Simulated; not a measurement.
# A breaking trace: (CH2)4 chain with thiolate ends, between Au (111) faces with adatoms, part 3 of 6

Aim: conductance and force as the electrodes are drawn apart.

DFT PBE, plane waves, PAW; relaxation of a junction, electrodes held but for their tips (the session's first sound run).

So far, conductance of the junction (G₀): step 3 (transmission between the leads, displacement -1.2 Å) 0.00273.

### 5. Transmission, displacement -0.6 Å

This step: DFT PBE, plane waves, PAW; transmission of a junction between electrodes.

The transmission is computed for this geometry in the same way.

File input.yaml:

```yaml
crystal:
  lattice:
    - [8.8246926292, 0.0, 0.0]
    - [4.4123463146, 7.6424079975, 0.0]
    - [0.0, 0.0, 23.2791582704]
  atoms:
    - { symbol: Au, position: [0.833333333, 0.833333333, 0.0] }
    - { symbol: Au, position: [0.833333333, 0.166666667, 0.0] }
    - { symbol: Au, position: [0.833333333, 0.5, 0.0] }
    - { symbol: Au, position: [0.166666667, 0.833333333, 0.0] }
    - { symbol: Au, position: [0.166666667, 0.166666667, 0.0] }
    - { symbol: Au, position: [0.166666667, 0.5, 0.0] }
    - { symbol: Au, position: [0.5, 0.833333333, 0.0] }
    - { symbol: Au, position: [0.5, 0.166666667, 0.0] }
    - { symbol: Au, position: [0.5, 0.5, 0.0] }
    - { symbol: Au, position: [0.944444444, 0.944444444, 0.103172851] }
    - { symbol: Au, position: [0.944444444, 0.277777778, 0.103172851] }
    - { symbol: Au, position: [0.944444444, 0.611111111, 0.103172851] }
    - { symbol: Au, position: [0.277777778, 0.944444444, 0.103172851] }
    - { symbol: Au, position: [0.277777778, 0.277777778, 0.103172851] }
    - { symbol: Au, position: [0.277777778, 0.611111111, 0.103172851] }
    - { symbol: Au, position: [0.611111111, 0.944444444, 0.103172851] }
    - { symbol: Au, position: [0.611111111, 0.277777778, 0.103172851] }
    - { symbol: Au, position: [0.611111111, 0.611111111, 0.103172851] }
    - { symbol: Au, position: [0.055555556, 0.055555556, 0.206345701] }
    - { symbol: Au, position: [0.055555556, 0.388888889, 0.206345701] }
    - { symbol: Au, position: [0.055555556, 0.722222222, 0.206345701] }
    - { symbol: Au, position: [0.388888889, 0.055555556, 0.206345701] }
    - { symbol: Au, position: [0.388888889, 0.388888889, 0.206345701] }
    - { symbol: Au, position: [0.388888889, 0.722222222, 0.206345701] }
    - { symbol: Au, position: [0.722222222, 0.055555556, 0.206345701] }
    - { symbol: Au, position: [0.722222222, 0.388888889, 0.206345701] }
    - { symbol: Au, position: [0.722222222, 0.722222222, 0.206345701] }
    - { symbol: Au, position: [0.4932618436, 0.5078288013, 0.2991821019] }
    - { symbol: S, position: [0.5269364714, 0.5297624631, 0.3945402278] }
    - { symbol: C, position: [0.3223288352, 0.568952499, 0.4281775178] }
    - { symbol: C, position: [0.325342918, 0.6202679959, 0.4905823424] }
    - { symbol: C, position: [0.1928755454, 0.6049638224, 0.5289374055] }
    - { symbol: C, position: [0.2248719757, 0.6218301951, 0.5926220113] }
    - { symbol: S, position: [0.4401390155, 0.4370270631, 0.6129645811] }
    - { symbol: H, position: [0.2100109565, 0.6708008174, 0.404481325] }
    - { symbol: H, position: [0.3172671251, 0.4471849887, 0.4256849185] }
    - { symbol: H, position: [0.4572672919, 0.5338861465, 0.5081864581] }
    - { symbol: H, position: [0.3046660601, 0.7540290145, 0.492453258] }
    - { symbol: H, position: [0.2009320765, 0.4777298316, 0.5217279775] }
    - { symbol: H, position: [0.0580369141, 0.7063700072, 0.5181459729] }
    - { symbol: H, position: [0.1251288529, 0.6171484854, 0.6195117384] }
    - { symbol: H, position: [0.2225104045, 0.7453100874, 0.6011303857] }
    - { symbol: Au, position: [0.50067316, 0.5029971046, 0.7010408983] }
    - { symbol: Au, position: [0.277777778, 0.277777778, 0.793654299] }
    - { symbol: Au, position: [0.277777778, 0.611111111, 0.793654299] }
    - { symbol: Au, position: [0.277777778, 0.944444444, 0.793654299] }
    - { symbol: Au, position: [0.611111111, 0.277777778, 0.793654299] }
    - { symbol: Au, position: [0.611111111, 0.611111111, 0.793654299] }
    - { symbol: Au, position: [0.611111111, 0.944444444, 0.793654299] }
    - { symbol: Au, position: [0.944444444, 0.277777778, 0.793654299] }
    - { symbol: Au, position: [0.944444444, 0.611111111, 0.793654299] }
    - { symbol: Au, position: [0.944444444, 0.944444444, 0.793654299] }
    - { symbol: Au, position: [0.388888889, 0.388888889, 0.896827149] }
    - { symbol: Au, position: [0.388888889, 0.722222222, 0.896827149] }
    - { symbol: Au, position: [0.388888889, 0.055555556, 0.896827149] }
    - { symbol: Au, position: [0.722222222, 0.388888889, 0.896827149] }
    - { symbol: Au, position: [0.722222222, 0.722222222, 0.896827149] }
    - { symbol: Au, position: [0.722222222, 0.055555556, 0.896827149] }
    - { symbol: Au, position: [0.055555556, 0.388888889, 0.896827149] }
    - { symbol: Au, position: [0.055555556, 0.722222222, 0.896827149] }
    - { symbol: Au, position: [0.055555556, 0.055555556, 0.896827149] }
kpoints:
  mp_grid: { grid: [4, 4, 1] }
scf:
  occupations: { method: fermi_dirac, width: 0.1 }
hamiltonian:
  xc: pbe
output:
  transmission:
    leads: [[52, 8]]
    e_range: [-0.42, 0.42]
    de: 0.035
    kmesh: [4, 4]
  write_potential: true
  write_density: true
  volumetric_format: npy
```

Run with:

```console
> dft run input.yaml --threads 16 --pin off --max-ram 61440MiB --backend cuda --events-out ev --progress --plain --runs-dir out --max-vram 78GiB
```

Numbers of over 12 decimals in the logs are rounded to 6 here.

Log:

```text
[...]
Crystal: 61 atoms, lattice volume = 1569.991 Å³
Basis set: ecut = 420 eV, 30635 PW (Γ)
Bands: 558, of which v1, the nominal top of the filled ones, is band 465 counted from 1 (464 counted from 0)
Symmetry: 1 space group operations
[...]
k-points: 10 of 16 (time reversal used)
[...]
SCF iter   1: F=—  HF=-620949.148123 eV  |F-HF|=—  |Δ(HF+E_count)|=         —  Δρ=4.81e-3  dr2=8.38e0  ethr=1.77e-3  ⟨swp⟩=6.0  Hψ=21129  notcnv=0  defer=276
[...]
SCF iter   6: F=—  HF=-620948.741759 eV  |F-HF|=—  |Δ(HF+E_count)|=   3.82e-3  Δρ=1.15e-4  dr2=7.36e-4  ethr=2.18e-7  ⟨swp⟩=2.0  Hψ=7664  notcnv=0  defer=626
[...]
SCF iter   8: F=—  HF=-620948.737840 eV  |F-HF|=—  |Δ(HF+E_count)|=   1.63e-2  Δρ=1.18e-5  dr2=3.27e-6  ethr=8.90e-9  ⟨swp⟩=2.0  Hψ=7792  notcnv=0  defer=626
[...]
SCF iter  10: F=-620948.737840 eV  HF=-620948.737840 eV  |F-HF|=5.89e-8  |Δ(HF+E_count)|=   4.85e-8  Δρ=1.30e-6  dr2=7.37e-8  ethr=1.08e-11  ⟨swp⟩=13.6  Hψ=25393  notcnv=0
SCF 1 converged in 10 iterations: F = -620948.737840 eV  dr2 = 7.37e-8
[...]
transmission: 35 of 350 steps passed
transmission: 72 of 350 steps passed
[...]
transmission: 325 of 350 steps passed
[...]
SCF converged after 10 iterations
[...]
--- Transmission ---
  basis      : 595 plane waves across, 35 finite elements along
  points     : 10, standing for a mesh of 4 x 4
  on the GPU : 10 of these points
[...]
filled         : 50.7 meV under the level at which it is neutral
    channels       : 7.437500e0 a spin
[...]
junction   : crystal 0 to crystal 0, 0.50 to 21.38 Å
    transmission   : 4.463093e-3 a spin
[...]
resistance     : 1.8876e0 Ω µm² beyond half of each lead's own
```

It took 2.2 min on 1 × NVIDIA GB200 with 16 threads of Arm Neoverse V2, shared host; peak memory 9.5 GiB; 18 min of CPU time.

This step gave:

```
energy at zero smearing                                      : -620948.4225 eV
transmission at the energy nearest the Fermi level, one spin : 0.004463
step of the lead's Hamiltonian                               : 36.8 meV
conductance of the junction                                  : 0.004609 G₀
conductance of the bulk lead, a 3×3 cell, mean over the mesh : 7.640 G₀
```

Table of transmission, one spin by energy, zero at the Fermi level:

| energy (eV) | transmission, one spin |
| --- | --- |
| -0.420 | 0.101 |
| -0.385 | 0.138 |
| -0.350 | 0.126 |
| -0.315 | 0.0863 |
| -0.280 | 0.0541 |
| -0.245 | 0.0332 |
| -0.210 | 0.0213 |
| -0.175 | 0.0144 |
| -0.140 | 0.0112 |
| -0.105 | 0.0148 |
| -0.070 | 0.00814 |
| -0.035 | 0.00475 |
| 0.000 | 0.00446 |
| 0.035 | 0.00376 |
| 0.070 | 0.00266 |
| 0.105 | 0.00228 |
| 0.140 | 0.00200 |
| 0.175 | 0.00176 |
| 0.210 | 0.00155 |
| 0.245 | 0.00134 |
| 0.280 | 0.00124 |
| 0.315 | 0.00127 |
| 0.350 | 0.00164 |
| 0.385 | 0.00235 |
| 0.420 | 0.00597 |

The conductance is 0.00461 G₀. The conductance is 1.7 times that of the last run that gave one. This chain holds gauche bonds, so it is not the stretched conformer. The lead's Hamiltonian steps by 36.8 meV, which the program calls too much for a lead. The largest term of the program's error estimate is 84 %, from the steps of its leads' Hamiltonians or their offsets.

### 6. Relaxing the junction, displacement 0 Å

This step: DFT PBE, plane waves, PAW; relaxation of a junction, electrodes held but for their tips.

The electrodes are moved to a displacement of 0 Å, starting from the last relaxed geometry, with the added length put in thirds behind each tip atom and into one gap between the tips; the free atoms then relax.

The cell differs from the one that the last finished run ended in (c 23.279 → 23.879 Å).

File input.yaml:

```yaml
crystal:
  lattice:
    - [8.8246926292, 0.0, 0.0]
    - [4.4123463146, 7.6424079975, 0.0]
    - [0.0, 0.0, 23.8791582704]
  atoms:
    - { symbol: Au, position: [0.833333333, 0.833333333, 0.0] }
    - { symbol: Au, position: [0.833333333, 0.166666667, 0.0] }
    - { symbol: Au, position: [0.833333333, 0.5, 0.0] }
    - { symbol: Au, position: [0.166666667, 0.833333333, 0.0] }
    - { symbol: Au, position: [0.166666667, 0.166666667, 0.0] }
    - { symbol: Au, position: [0.166666667, 0.5, 0.0] }
    - { symbol: Au, position: [0.5, 0.833333333, 0.0] }
    - { symbol: Au, position: [0.5, 0.166666667, 0.0] }
    - { symbol: Au, position: [0.5, 0.5, 0.0] }
    - { symbol: Au, position: [0.944444444, 0.944444444, 0.100580477] }
    - { symbol: Au, position: [0.944444444, 0.277777778, 0.100580477] }
    - { symbol: Au, position: [0.944444444, 0.611111111, 0.100580477] }
    - { symbol: Au, position: [0.277777778, 0.944444444, 0.100580477] }
    - { symbol: Au, position: [0.277777778, 0.277777778, 0.100580477] }
    - { symbol: Au, position: [0.277777778, 0.611111111, 0.100580477] }
    - { symbol: Au, position: [0.611111111, 0.944444444, 0.100580477] }
    - { symbol: Au, position: [0.611111111, 0.277777778, 0.100580477] }
    - { symbol: Au, position: [0.611111111, 0.611111111, 0.100580477] }
    - { symbol: Au, position: [0.055555556, 0.055555556, 0.201160953] }
    - { symbol: Au, position: [0.055555556, 0.388888889, 0.201160953] }
    - { symbol: Au, position: [0.055555556, 0.722222222, 0.201160953] }
    - { symbol: Au, position: [0.388888889, 0.055555556, 0.201160953] }
    - { symbol: Au, position: [0.388888889, 0.388888889, 0.201160953] }
    - { symbol: Au, position: [0.388888889, 0.722222222, 0.201160953] }
    - { symbol: Au, position: [0.722222222, 0.055555556, 0.201160953] }
    - { symbol: Au, position: [0.722222222, 0.388888889, 0.201160953] }
    - { symbol: Au, position: [0.722222222, 0.722222222, 0.201160953] }
    - { symbol: Au, position: [0.493261844, 0.507828801, 0.300040203] }
    - { symbol: S, position: [0.526936471, 0.529762463, 0.393002312] }
    - { symbol: C, position: [0.322328835, 0.568952499, 0.434169919] }
    - { symbol: C, position: [0.325342918, 0.620267996, 0.495006728] }
    - { symbol: C, position: [0.192875545, 0.604963822, 0.532398062] }
    - { symbol: C, position: [0.224871976, 0.621830195, 0.594482495] }
    - { symbol: S, position: [0.440139016, 0.437027063, 0.614313927] }
    - { symbol: H, position: [0.210010956, 0.670800817, 0.402693624] }
    - { symbol: H, position: [0.317267125, 0.447184989, 0.43173995] }
    - { symbol: H, position: [0.457267292, 0.533886147, 0.512168513] }
    - { symbol: H, position: [0.30466606, 0.754029014, 0.496830634] }
    - { symbol: H, position: [0.200932076, 0.477729832, 0.525369781] }
    - { symbol: H, position: [0.058036914, 0.706370007, 0.52187778] }
    - { symbol: H, position: [0.125128853, 0.617148485, 0.620696577] }
    - { symbol: H, position: [0.222510404, 0.745310087, 0.602777084] }
    - { symbol: Au, position: [0.50067316, 0.502997105, 0.700177194] }
    - { symbol: Au, position: [0.277777778, 0.277777778, 0.798839047] }
    - { symbol: Au, position: [0.277777778, 0.611111111, 0.798839047] }
    - { symbol: Au, position: [0.277777778, 0.944444444, 0.798839047] }
    - { symbol: Au, position: [0.611111111, 0.277777778, 0.798839047] }
    - { symbol: Au, position: [0.611111111, 0.611111111, 0.798839047] }
    - { symbol: Au, position: [0.611111111, 0.944444444, 0.798839047] }
    - { symbol: Au, position: [0.944444444, 0.277777778, 0.798839047] }
    - { symbol: Au, position: [0.944444444, 0.611111111, 0.798839047] }
    - { symbol: Au, position: [0.944444444, 0.944444444, 0.798839047] }
    - { symbol: Au, position: [0.388888889, 0.388888889, 0.899419523] }
    - { symbol: Au, position: [0.388888889, 0.722222222, 0.899419523] }
    - { symbol: Au, position: [0.388888889, 0.055555556, 0.899419523] }
    - { symbol: Au, position: [0.722222222, 0.388888889, 0.899419523] }
    - { symbol: Au, position: [0.722222222, 0.722222222, 0.899419523] }
    - { symbol: Au, position: [0.722222222, 0.055555556, 0.899419523] }
    - { symbol: Au, position: [0.055555556, 0.388888889, 0.899419523] }
    - { symbol: Au, position: [0.055555556, 0.722222222, 0.899419523] }
    - { symbol: Au, position: [0.055555556, 0.055555556, 0.899419523] }
kpoints:
  mp_grid: { grid: [2, 2, 1] }
scf:
  occupations: { method: fermi_dirac, width: 0.1 }
hamiltonian:
  xc: pbe
relax:
  constraints:
    - { sites: [0, 1, 2, 3, 4, 5, 6, 7, 8, 9, 10, 11, 12, 13, 14, 15, 16, 17, 18, 19, 20, 21, 22, 23, 24, 25, 26, 43, 44, 45, 46, 47, 48, 49, 50, 51, 52, 53, 54, 55, 56, 57, 58, 59, 60] }
  f_tol: 0.05
  max_steps: 45
```

Log:

```text
[...]
Crystal: 61 atoms, lattice volume = 1610.456 Å³
Basis set: ecut = 420 eV, 31525 PW (Γ), exchange–correlation on 120×120×320 points (8 copies of the dense FFT grid, shifted against one another)
Bands: 558, of which v1, the nominal top of the filled ones, is band 465 counted from 1 (464 counted from 0)
Symmetry: 1 space group operations
[...]
k-points: 4
[...]
- { symbol: H, position: [0.528913, 0.473552, 0.500173] }
    - { symbol: H, position: [0.476033, 0.691097, 0.486738] }
    - { symbol: H, position: [0.214214, 0.577842, 0.525196] }
    - { symbol: H, position: [0.161728, 0.796264, 0.512724] }
    - { symbol: H, position: [0.198381, 0.738390, 0.613335] }
    - { symbol: H, position: [0.369677, 0.772180, 0.588964] }
[...]
- { symbol: Au, position: [0.722222222, 0.055556, 0.899420] }
    - { symbol: Au, position: [0.055556, 0.388889, 0.899420] }
    - { symbol: Au, position: [0.055556, 0.722222222, 0.899420] }
    - { symbol: Au, position: [0.055555556, 0.055556, 0.899420] }
```

Wall time 22 s (1 × NVIDIA GB200 with 16 threads); peak memory 1.6 GiB.

Relaxation path:

| step | energy less that of the first step (eV) | largest force component (eV/Å) |
| --- | --- | --- |
| 1 | 0.0000 | 2.5629 |
| 2 | -0.3798 | 1.2073 |
| 3 | -0.5040 | 0.3986 |
| 4 | -0.5383 | 0.2365 |
| 5 | -0.5566 | 0.1686 |
| 6 | -0.5644 | 0.1119 |
| 7 | -0.5667 | 0.0599 |
| 8 | -0.5679 | 0.0376 |
| 9 | -0.5691 | 0.0880 |
| 10 | -0.5701 | 0.0905 |
| 11 | -0.5712 | 0.0577 |
| 12 | -0.5738 | 0.0594 |
| 13 | -0.5749 | 0.0714 |
| 14 | -0.5759 | 0.0768 |
| 15 | -0.5768 | 0.0920 |
| 16 | -0.5780 | 0.0616 |
| 17 | -0.5791 | 0.0325 |
| 18 | -0.5799 | 0.0533 |
| 19 | -0.5803 | 0.0353 |
| 20 | -0.5807 | 0.0249 |

The atoms that moved most (Å):

| atom | dx | dy | dz | length |
| --- | --- | --- | --- | --- |
| H41 | 1.181 | 0.927 | -0.176 | 1.512 |
| H40 | 1.312 | 0.687 | -0.219 | 1.497 |
| H42 | 1.417 | 0.205 | -0.330 | 1.470 |
| H38 | 1.235 | -0.481 | -0.241 | 1.347 |
| C33 | 1.072 | 0.479 | -0.187 | 1.189 |
| C32 | 0.935 | 0.473 | -0.146 | 1.058 |
| H39 | 0.559 | 0.765 | -0.004 | 0.948 |
| H35 | 0.809 | 0.325 | 0.130 | 0.881 |

The largest force component on a free atom ends at 0.025 eV/Å, under the limit of 0.05. 

### 7. The open system, displacement 0 Å

This step: DFT PBE, plane waves, PAW; transmission of a junction between electrodes.

The transmission is computed for this geometry in the same way.

input.yaml, as its differences from that of step 6:

```diff
@@ -33,18 +33,18 @@
     - { symbol: Au, position: [0.722222222, 0.722222222, 0.201160953] }
-    - { symbol: Au, position: [0.493261844, 0.507828801, 0.300040203] }
-    - { symbol: S, position: [0.526936471, 0.529762463, 0.393002312] }
-    - { symbol: C, position: [0.322328835, 0.568952499, 0.434169919] }
-    - { symbol: C, position: [0.325342918, 0.620267996, 0.495006728] }
-    - { symbol: C, position: [0.192875545, 0.604963822, 0.532398062] }
-    - { symbol: C, position: [0.224871976, 0.621830195, 0.594482495] }
-    - { symbol: S, position: [0.440139016, 0.437027063, 0.614313927] }
-    - { symbol: H, position: [0.210010956, 0.670800817, 0.402693624] }
-    - { symbol: H, position: [0.317267125, 0.447184989, 0.43173995] }
-    - { symbol: H, position: [0.457267292, 0.533886147, 0.512168513] }
-    - { symbol: H, position: [0.30466606, 0.754029014, 0.496830634] }
-    - { symbol: H, position: [0.200932076, 0.477729832, 0.525369781] }
-    - { symbol: H, position: [0.058036914, 0.706370007, 0.52187778] }
-    - { symbol: H, position: [0.125128853, 0.617148485, 0.620696577] }
-    - { symbol: H, position: [0.222510404, 0.745310087, 0.602777084] }
-    - { symbol: Au, position: [0.50067316, 0.502997105, 0.700177194] }
+    - { symbol: Au, position: [0.4917746695, 0.5045249505, 0.2921949374] }
+    - { symbol: S, position: [0.5731645385, 0.4823447569, 0.3832482455] }
+    - { symbol: C, position: [0.3732108549, 0.5850122542, 0.4258406492] }
+    - { symbol: C, position: [0.4228703799, 0.6017075646, 0.4858516974] }
+    - { symbol: C, position: [0.2678677617, 0.6668402909, 0.5262667183] }
+    - { symbol: C, position: [0.3150595378, 0.6845050774, 0.5866476453] }
+    - { symbol: S, position: [0.4777744085, 0.4692509205, 0.614618774] }
+    - { symbol: H, position: [0.280367548, 0.7133345043, 0.4081256998] }
+    - { symbol: H, position: [0.3130106444, 0.502145629, 0.4241046923] }
+    - { symbol: H, position: [0.5289131194, 0.4735521391, 0.5001731359] }
+    - { symbol: H, position: [0.476033126, 0.6910974521, 0.4867383509] }
+    - { symbol: H, position: [0.2142141626, 0.5778420047, 0.5251963354] }
+    - { symbol: H, position: [0.1617276294, 0.7962643282, 0.512723974] }
+    - { symbol: H, position: [0.1983805427, 0.7383898079, 0.6133354215] }
+    - { symbol: H, position: [0.3696766274, 0.7721798874, 0.5889636149] }
+    - { symbol: Au, position: [0.4960263544, 0.5089133842, 0.7077494075] }
     - { symbol: Au, position: [0.277777778, 0.277777778, 0.798839047] }
@@ -68,3 +68,3 @@
 kpoints:
-  mp_grid: { grid: [2, 2, 1] }
+  mp_grid: { grid: [4, 4, 1] }
 scf:
@@ -73,6 +73,10 @@
   xc: pbe
-relax:
-  constraints:
-    - { sites: [0, 1, 2, 3, 4, 5, 6, 7, 8, 9, 10, 11, 12, 13, 14, 15, 16, 17, 18, 19, 20, 21, 22, 23, 24, 25, 26, 43, 44, 45, 46, 47, 48, 49, 50, 51, 52, 53, 54, 55, 56, 57, 58, 59, 60] }
-  f_tol: 0.05
-  max_steps: 45
+output:
+  transmission:
+    leads: [[52, 8]]
+    e_range: [-0.42, 0.42]
+    de: 0.035
+    kmesh: [4, 4]
+  write_potential: true
+  write_density: true
+  volumetric_format: npy
```

Log:

```text
[...]
Crystal: 61 atoms, lattice volume = 1610.456 Å³
Basis set: ecut = 420 eV, 31525 PW (Γ)
Bands: 558, of which v1, the nominal top of the filled ones, is band 465 counted from 1 (464 counted from 0)
Symmetry: 1 space group operations
[...]
k-points: 10 of 16 (time reversal used)
[...]
transmission: 325 of 360 steps passed
[...]
SCF converged after 11 iterations
[...]
--- Transmission ---
  basis      : 595 plane waves across, 36 finite elements along
  points     : 10, standing for a mesh of 4 x 4
  on the GPU : 10 of these points
[...]
filled         : 51.3 meV under the level at which it is neutral
    channels       : 7.437500e0 a spin
[...]
junction   : crystal 0 to crystal 0, 0.50 to 21.98 Å
    transmission   : 1.364912e-3 a spin
[...]
resistance     : 5.0815e0 Ω µm² beyond half of each lead's own
```

Wall time 2.3 min (1 × NVIDIA GB200 with 16 threads); peak memory 9.3 GiB.

The conductance is 0.00171 G₀; the transmission at the nearest energy alone would give 0.00136 G₀, so T(E) varies within the thermal window. The conductance is 0.37 times that of the last run that gave one. This chain holds gauche bonds, so it is not the stretched conformer. The lead's Hamiltonian steps by 37.8 meV, which the program calls too much for a lead. The largest term of the program's error estimate is 272 %, from the steps of its leads' Hamiltonians or their offsets.

[end of part 3 of 6]

[Logs are printed without paths, hosts, clocks, repeated set-up lines and the standing remarks that a program may print on its own settings, such as how far it seeks lower states.]

[Hosts, paths, dates, database ids (printed as entryN), source tags and the programs' standing remarks are cut or masked in the printed files.]
